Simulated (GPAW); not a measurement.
# Near-edge structure at the Ti K edge of rock-salt (TiN)₁₋ₓ(TiC)ₓ at x = 0.25

What does the Ti K edge look like in rock-salt (TiN)₁₋ₓ(TiC)ₓ at x = 0.25?

Program: GPAW 26.7.0. Level of theory: X-ray absorption from dipole matrix elements to empty bands, plane-wave PAW PBE. Results are calculated unless marked as measured.

## Step 1: Starting point

The cell holds 16 atoms: 8 Ti, 6 N and 2 C. Cell: a = 6.027 Å, b = 6.027 Å, c = 6.027 Å, α = 60.0°, β = 60.0°, γ = 60.0°. 16-atom rock-salt cell, 2 of 8 N sites taken by C at random, lattice constants typed for the ends and interpolated (Vegard).

## Step 2: Relaxation

The cell was built by hand, so its atoms are relaxed first: near-edge features follow bond lengths closely.

The input, relax.py:

```python
import numpy as np
from ase import Atoms
from ase.parallel import parprint, paropen
from gpaw import GPAW, PW, FermiDirac, Mixer, MixerDif, setup_paths
from ase.optimize import BFGS

atoms = Atoms('TiNTiNTiNTiNTiNTiNTiCTiC',
    cell=[[0, 4.262, 4.262],
     [4.262, 0, 4.262],
     [4.262, 4.262, 0]],
    scaled_positions=[[0.999301, 0.995892, 0.000615],
     [0.746627, 0.249603, 0.25051],
     [0.002342, 0.997399, 0.500271],
     [0.748667, 0.248613, 0.750539],
     [0.998377, 0.499264, 0.00119],
     [0.748964, 0.75199, 0.249063],
     [0.000527, 0.502574, 0.50257],
     [0.747855, 0.750058, 0.748907],
     [0.498349, 0.992956, 0.000457],
     [0.250578, 0.250993, 0.249072],
     [0.498071, 0.998252, 0.501032],
     [0.253261, 0.25049, 0.747415],
     [0.501593, 0.497693, 0.997055],
     [0.247482, 0.748444, 0.247973],
     [0.498457, 0.500678, 0.502185],
     [0.249991, 0.750827, 0.747882]],
    pbc=True)
atoms.calc = GPAW(legacy_gpaw=True, mode=PW(500, force_complex_dtype=True), xc='PBE', setups={},
    kpts={'size': (5, 5, 5), 'gamma': True}, occupations=FermiDirac(0.08),
    charge=0, mixer=Mixer(0.1, 5, 50), maxiter=150,
    convergence={'density': 0.0001, 'eigenstates': 1e-6}, txt='relax.txt')
steps = []
opt = BFGS(atoms, logfile='-')
opt.attach(lambda: steps.append([atoms.get_potential_energy(), float(np.linalg.norm(atoms.get_forces(), axis=1).max())]))
done = opt.run(fmax=0.05, steps=30)
out = dict(done=bool(done), steps=steps, frac=atoms.get_scaled_positions().tolist())
import json
with paropen('out.json', 'w') as f:
    json.dump(out, f)
```

On the command line:

```
OMP_NUM_THREADS=1 mpirun -n 4 gpaw python relax.py
```

Numbers of over 12 decimals in the logs are rounded to 6 here.

The log of the run:

```text
Input parameters:
  convergence: {density: 0.0001,
                eigenstates: 1e-06}
  kpts: {gamma: True,
         size: (5, 5, 5)}
  maxiter: 150
  mixer: {backend: pulay,
          beta: 0.1,
          method: separate,
          nmaxold: 5,
          weight: 50}
  mode: {ecut: 500.0,
         force_complex_dtype: True,
         name: pw}
  occupations: {fixmagmom: False,
                name: fermi-dirac,
[...]
Forces in eV/Ang:
[...]
14 Ti    0.00569   -0.00727   -0.01090
 15 C    -0.00163    0.00524    0.00042
Step     Time          Energy          fmax
BFGS:    0 02:47:40     -142.875839        0.516295
BFGS:    1 02:48:30     -142.893456        0.358059
BFGS:    2 02:49:35     -142.914021        0.111695
BFGS:    3 02:50:06     -142.914938        0.092049
BFGS:    4 02:50:50     -142.916514        0.059312
BFGS:    5 02:51:21     -142.916851        0.036582
[key lines of the parts left out:]
Converged after 5 iterations.
Dipole moment: (1.390089, -0.575206, 0.639583) |e|*Ang
Free energy:   -142.916851
Fermi level: 11.85618
```

Elapsed: 6.5 min, on 4 MPI ranks of Intel Xeon Platinum 8488C (Sapphire Rapids), shared host; peak memory 0.46 GiB; 26 min of CPU time.

In 5 steps the energy fell by 41 meV (energies extrapolated to zero smearing) and the largest force to 0.037 eV/Å. Atom 7 (Ti; the text counts from 1, the script from 0) is among those that moved most, by 0.03 Å.

## Step 3: The field without a hole

The ground state comes first: it tells whether the system has a gap, which decides how the excited electron is treated.

The input, scf.py:

```python
import numpy as np
from ase import Atoms
from ase.parallel import parprint, paropen
from gpaw import GPAW, PW, FermiDirac, Mixer, MixerDif, setup_paths
from gpaw.test import gen
setup_paths.insert(0, '.')
gen('Ti', name='nch1s', xcname='PBE', corehole=(1, 0, 0), write_xml=True)
from gpaw.mpi import world
world.barrier()

atoms = Atoms('TiNTiNTiNTiNTiNTiNTiCTiC',
    cell=[[0, 4.262, 4.262],
     [4.262, 0, 4.262],
     [4.262, 4.262, 0]],
    scaled_positions=[[0.0012881, 0.9968247, 0.9999752],
     [0.7495638, 0.2491591, 0.2496456],
     [0.0015095, 0.9973693, 0.4996911],
     [0.7494116, 0.249181, 0.7496998],
     [0.0018266, 0.5012588, 0.9975692],
     [0.7494314, 0.7489812, 0.2498732],
     [0.0016253, 0.5014844, 0.4979617],
     [0.7494762, 0.7490644, 0.74983],
     [0.4972938, 0.9967816, 0.0014603],
     [0.2493265, 0.2490167, 0.2497952],
     [0.4970955, 0.9969814, 0.5020135],
     [0.2490766, 0.2490766, 0.7499709],
     [0.4969775, 0.5008104, 0.0002035],
     [0.2495222, 0.749212, 0.2498058],
     [0.4976315, 0.5012441, 0.4996394],
     [0.2494023, 0.7491962, 0.7497138]],
    pbc=True)
atoms.calc = calc = GPAW(legacy_gpaw=True, mode=PW(500, force_complex_dtype=True), xc='PBE', setups={0: 'nch1s'},
    kpts={'size': (4, 4, 4), 'gamma': True}, occupations=FermiDirac(0.05),
    charge=0, mixer=Mixer(0.1, 5, 50), maxiter=150,
    convergence={'density': 0.0001, 'eigenstates': 1e-6}, txt='scf.txt')
energy = atoms.get_potential_energy() + calc.get_reference_energy()
ef = calc.get_fermi_level()
out = dict(energy=energy, fermi=ef, forces=atoms.get_forces().tolist())
parprint(f'all-electron energy {energy:.4f} eV, Fermi level {ef:.4f} eV')
ev = np.array([[calc.get_eigenvalues(k, s) for k in range(len(calc.get_ibz_k_points()))] for s in range(calc.get_number_of_spins())])
out['homo'], out['lumo'], out['counts'] = ev[ev < ef].max(), ev[ev > ef].min(), sorted(set((ev < ef).sum((0, 2)).tolist()))
out['filled'] = (ev[:, 0] < ef).sum(1).tolist()
import json
with paropen('out.json', 'w') as f:
    json.dump(out, f)
```

On the command line:

```
OMP_NUM_THREADS=1 mpirun -n 4 gpaw python scf.py
```

The log of the run:

```text
Input parameters:
  convergence: {density: 0.0001,
                eigenstates: 1e-06}
  kpts: {gamma: True,
         size: (4, 4, 4)}
  maxiter: 150
  mixer: {backend: pulay,
          beta: 0.1,
          method: separate,
          nmaxold: 5,
          weight: 50}
  mode: {ecut: 500.0,
         force_complex_dtype: True,
         name: pw}
  occupations: {fixmagmom: False,
                name: fermi-dirac,
                width: 0.05}
  setups: {0: nch1s}
  xc: PBE

Initialize ...

[... PAW data sets ...]

Reference energy: -196737.699977  # eV

Spin-paired calculation

[... convergence settings ...]
Symmetries present (total): 1
  [... symmetry matrices ...]

64 k-points: 4 x 4 x 4 Monkhorst-Pack grid + [1/8,1/8,1/8]
36 k-points in the irreducible part of the Brillouin zone
       k-points in crystal coordinates                weights
   0:     0.00000000    0.00000000    0.00000000          1/64
   1:     0.00000000    0.00000000    0.25000000          2/64
   2:     0.00000000    0.00000000    0.50000000          1/64
   3:     0.00000000    0.25000000   -0.25000000          2/64
   4:     0.00000000    0.25000000    0.00000000          2/64
   5:     0.00000000    0.25000000    0.25000000          2/64
   6:     0.00000000    0.25000000    0.50000000          2/64
   7:     0.00000000    0.50000000    0.00000000          1/64
   8:     0.00000000    0.50000000    0.25000000          2/64
   9:     0.00000000    0.50000000    0.50000000          1/64
          ...
  35:     0.50000000    0.50000000    0.50000000          1/64

Wave functions: Plane wave expansion
  Cutoff energy: 500.000 eV
  Number of coefficients (min, max): 3839, 3972
  Pulay-stress correction: 0.000000 eV/Ang^3 (de/decut=0.000000)
  Using FFTW library
  Wavefunction extrapolation:
    Improved wavefunction reuse through dual PAW basis

Occupation numbers: Fermi-Dirac:
  width: 0.0500  # eV

Eigensolver
   Davidson(niter=2)

Densities:
  Coarse grid: 32*32*32 grid
  Fine grid: 64*64*64 grid
  Total Charge: 0.000000

Density mixing:
  Method: separate
  Backend: pulay
  Linear mixing parameter: 0.1
  old densities: 5
  Width of damping distribution: 1.1
  Damping of long wavelength oscillations: 50

[... Hamiltonian set-up ...]
Number of atoms: 16
Number of atomic orbitals: 136
Number of bands in calculation: 85
Number of valence electrons: 134
Bands to converge: occupied

... initialized

Initializing position-dependent things.

Density initialized from atomic densities
Creating initial wave functions:
  85 bands from LCAO basis set

                    N
              N    Ti
             TiN
         N    Ti   C     Ti

       Ti    C    Ti
              N    Ti
       N     Ti

Atomic positions and initial magnetic moments

Positions:
   0 Ti     8.510361    4.267384    4.253957    ( 0.0000,  0.0000,  0.0000)
   1 N      2.125906    4.258630    4.256557    ( 0.0000,  0.0000,  0.0000)
   2 Ti     6.380471    2.136117    4.257221    ( 0.0000,  0.0000,  0.0000)
   3 N      4.257230    6.389213    4.256002    ( 0.0000,  0.0000,  0.0000)
   4 Ti     6.388005    4.259425    2.144150    ( 0.0000,  0.0000,  0.0000)
   5 N      4.257117    4.259036    6.386235    ( 0.0000,  0.0000,  0.0000)
   6 Ti     4.259639    2.129240    2.144254    ( 0.0000,  0.0000,  0.0000)
[...]
13 C      4.257814    2.128136    4.256605    ( 0.0000,  0.0000,  0.0000)
  14 Ti     4.265765    4.250369    4.257208    ( 0.0000,  0.0000,  0.0000)
  15 C      6.388354    4.258233    4.256027    ( 0.0000,  0.0000,  0.0000)

Unit cell:
           periodic     x           y           z      points  spacing
  1. axis:    yes    0.000000    4.262000    4.262000    32     0.1538
  2. axis:    yes    4.262000    0.000000    4.262000    32     0.1538
  3. axis:    yes    4.262000    4.262000    0.000000    32     0.1538

  Lengths:   6.027378   6.027378   6.027378
  Angles:   60.000000  60.000000  60.000000

Effective grid spacing dv^(1/3) = 0.1678

iter:   1  -160.428904
iter:   2  -149.367628   -0.37  -0.95
iter:   3  -141.991816   +0.48  -1.07
iter:   4  -142.632711   -0.39  -1.59
iter:   5  -143.376205   -1.21  -1.59
iter:   6  -142.800724   -1.13  -1.48
iter:   7  -142.839150   -1.84  -2.43
iter:   8  -142.841750c  -2.28  -2.50
iter:   9  -142.895855c  -1.57  -2.54
iter:  10  -142.907279c  -2.12  -2.38
iter:  11  -142.881814c  -2.90  -2.31
iter:  12  -142.833822   -2.13  -2.37
iter:  13  -142.836186c  -2.78  -2.84
iter:  14  -142.837717c  -3.49  -2.92
iter:  15  -142.838646c  -2.99  -3.02
iter:  16  -142.836650c  -4.42  -3.15
iter:  17  -142.836627c  -4.96  -3.52
iter:  18  -142.836750c  -5.01  -3.59
iter:  19  -142.836680c  -5.41  -3.87
iter:  20  -142.836695c  -6.29c -4.08c

Converged after 20 iterations.

Dipole moment: (1.389790, -0.575574, 0.639472) |e|*Ang

Energy contributions relative to reference atoms: (reference = -196737.699977)

Kinetic:       +125.560048
Potential:     -131.865070
External:        +0.000000
XC:            -136.276887
Entropy (-ST):   -0.051438
Local:           -0.229067
SIC:             +0.000000
--------------------------
Free energy:   -142.862414
Extrapolated:  -142.836695

Showing only first 2 kpts
 Kpt  Band  Eigenvalues  Occupancy
  0    65     10.92360    2.00000
  0    66     11.00974    2.00000
  0    67     11.51516    1.99904
  0    68     11.51586    1.99902

  1    65     10.59143    2.00000
  1    66     10.68905    2.00000
  1    67     11.88592    1.11024
  1    68     11.88963    1.07352

Fermi level: 11.89699

No gap
No difference between direct/indirect transitions

Forces in eV/Ang:
  0 Ti   -0.03326    0.03799    0.00887
  1 N     0.00706   -0.00151   -0.01565
  2 Ti   -0.05280    0.04136   -0.00511
  3 N     0.00400    0.00561   -0.00582
  4 Ti   -0.00130   -0.01521    0.04713
  5 N     0.00393   -0.00573    0.00745
  6 Ti   -0.00683   -0.00846    0.04799
[...]
13 C    -0.00741   -0.00710   -0.01625
 14 Ti    0.04454   -0.04627   -0.00828
 15 C    -0.00118    0.00874   -0.00479
Scalar-relativistic atomic PBE calculation for Ti (Titanium, Z=22)
Core hole in 1s state (1s occupation: 2.0)
600 radial gridpoints.
|------------------------------------------------|
|------------------------------------------------|
[... the atom generator's iteration count ...]

Energy contributions:
-------------------------
Kinetic:     +860.511654
XC:           -41.917692
Potential:  -1672.060769
-------------------------
Total:       -853.466807

state      eigenvalue         ekin         rmax
-----------------------------------------------
1s^2.0 :  -178.884102   236.117456        0.046
2s^2.0 :   -19.728922    40.906723        0.269
2p^6.0 :   -16.326572    39.665249        0.220
3s^2.0 :    -2.301366     8.380954        0.869
3p^6.0 :    -1.428160     7.112963        0.902
3d^2.0 :    -0.156485     3.683416        0.981
4s^2.0 :    -0.164137     0.832643        2.921
4p^0.0 :    -0.053893     0.437167        3.813
-----------------------------------------------
(units: Bohr and Hartree)

Generating PAW setup
Kinetic energy of the core from tauc = 796.397006
Cutoffs:
rc(s)=2.400
rc(p)=2.000
rc(d)=2.000
rc(vbar)=1.800
rc(comp)=2.300
rc(nct)=2.400

Kinetic energy of the core states: 792.039849
Charge: 0.0
Core electrons: 10.0
Valence electrons: 12.0
Pseudo-core charge: 0.000001
Shape function alpha=1.890
Pseudo-electron charge 6.356241
state    eigenvalue         norm
--------------------------------
3s(2) :    -2.301366     0.296262
4s(2) :    -0.164137     0.992018
3p(6) :    -1.428160     0.433832
4p(0) :    -0.053893     0.982293
3d(2) :    -0.156485     0.588344
*d    :     0.843515
--------------------------------

Diagonalizing with gridspacing h=0.050

state   all-electron     PAW
-------------------------------
3s:      -2.301366    -2.301666
3p:      -1.428160    -1.428851
3d:      -0.156485    -0.156983
*f:                    0.063889
-------------------------------
all-electron energy -196880.5367 eV, Fermi level 11.8970 eV
```

The job ended after 95 s (4 MPI ranks; peak memory 0.39 GiB; 6.3 min of CPU time).

The mesh shows no gap, so the system is treated as a metal and the core electron is put at the Fermi level (neutral cell).

## Step 4: Cell without a hole, the energy reference

The photon energy needs a difference of total energies, so the cell and mesh of the coming hole run are first run without a hole.

Changes to scf.py since step 3:

```diff
@@ -32,3 +32,3 @@
 atoms.calc = calc = GPAW(legacy_gpaw=True, mode=PW(500, force_complex_dtype=True), xc='PBE', setups={0: 'nch1s'},
-    kpts={'size': (4, 4, 4), 'gamma': True}, occupations=FermiDirac(0.05),
+    kpts={'size': (5, 5, 5), 'gamma': True}, occupations=FermiDirac(0.1),
     charge=0, mixer=Mixer(0.1, 5, 50), maxiter=150,
```

The log of the run:

```text
Input parameters:
  convergence: {density: 0.0001,
                eigenstates: 1e-06}
  kpts: {gamma: True,
         size: (5, 5, 5)}
  maxiter: 150
  mixer: {backend: pulay,
          beta: 0.1,
          method: separate,
          nmaxold: 5,
          weight: 50}
  mode: {ecut: 500.0,
         force_complex_dtype: True,
         name: pw}
  occupations: {fixmagmom: False,
                name: fermi-dirac,
[...]
4s(2) :    -0.164137     0.992018
3p(6) :    -1.428160     0.433832
4p(0) :    -0.053893     0.982293
3d(2) :    -0.156485     0.588344
*d    :     0.843515
--------------------------------

Diagonalizing with gridspacing h=0.050

state   all-electron     PAW
-------------------------------
3s:      -2.301366    -2.301666
3p:      -1.428160    -1.428851
3d:      -0.156485    -0.156983
*f:                    0.063889
-------------------------------
all-electron energy -196880.5550 eV, Fermi level 11.8627 eV
[key lines of the parts left out:]
Converged after 24 iterations.
Dipole moment: (1.390191, -0.575740, 0.639645) |e|*Ang
Free energy:   -142.951560
Fermi level: 11.86266
```

Elapsed: 2.9 min, on 4 MPI ranks; peak memory 0.46 GiB; 12 min of CPU time.

Reference energy: -196880.555 eV with the cores included.

(Continued in part 2 of 3.)

[Banner, clock and machine lines of the logs are left out without a mark of their own.]

[Logs are printed without paths, hosts, clocks, repeated set-up lines and the standing remarks that a program may print on its own settings, such as how far it seeks lower states.]

[Hosts, paths, dates, database ids (printed as entryN), source tags and the programs' standing remarks are cut or masked in the printed files.]

[Lists of maxima count a maximum above −3 eV only where it reaches 4 % of the highest in the window and stands out from its surroundings by 2 % of it (1.5 % where it reaches 55 %); shoulders and weaker maxima are passed over, and of the rest the first, up to two pre-edge ones and the few strongest are named.]
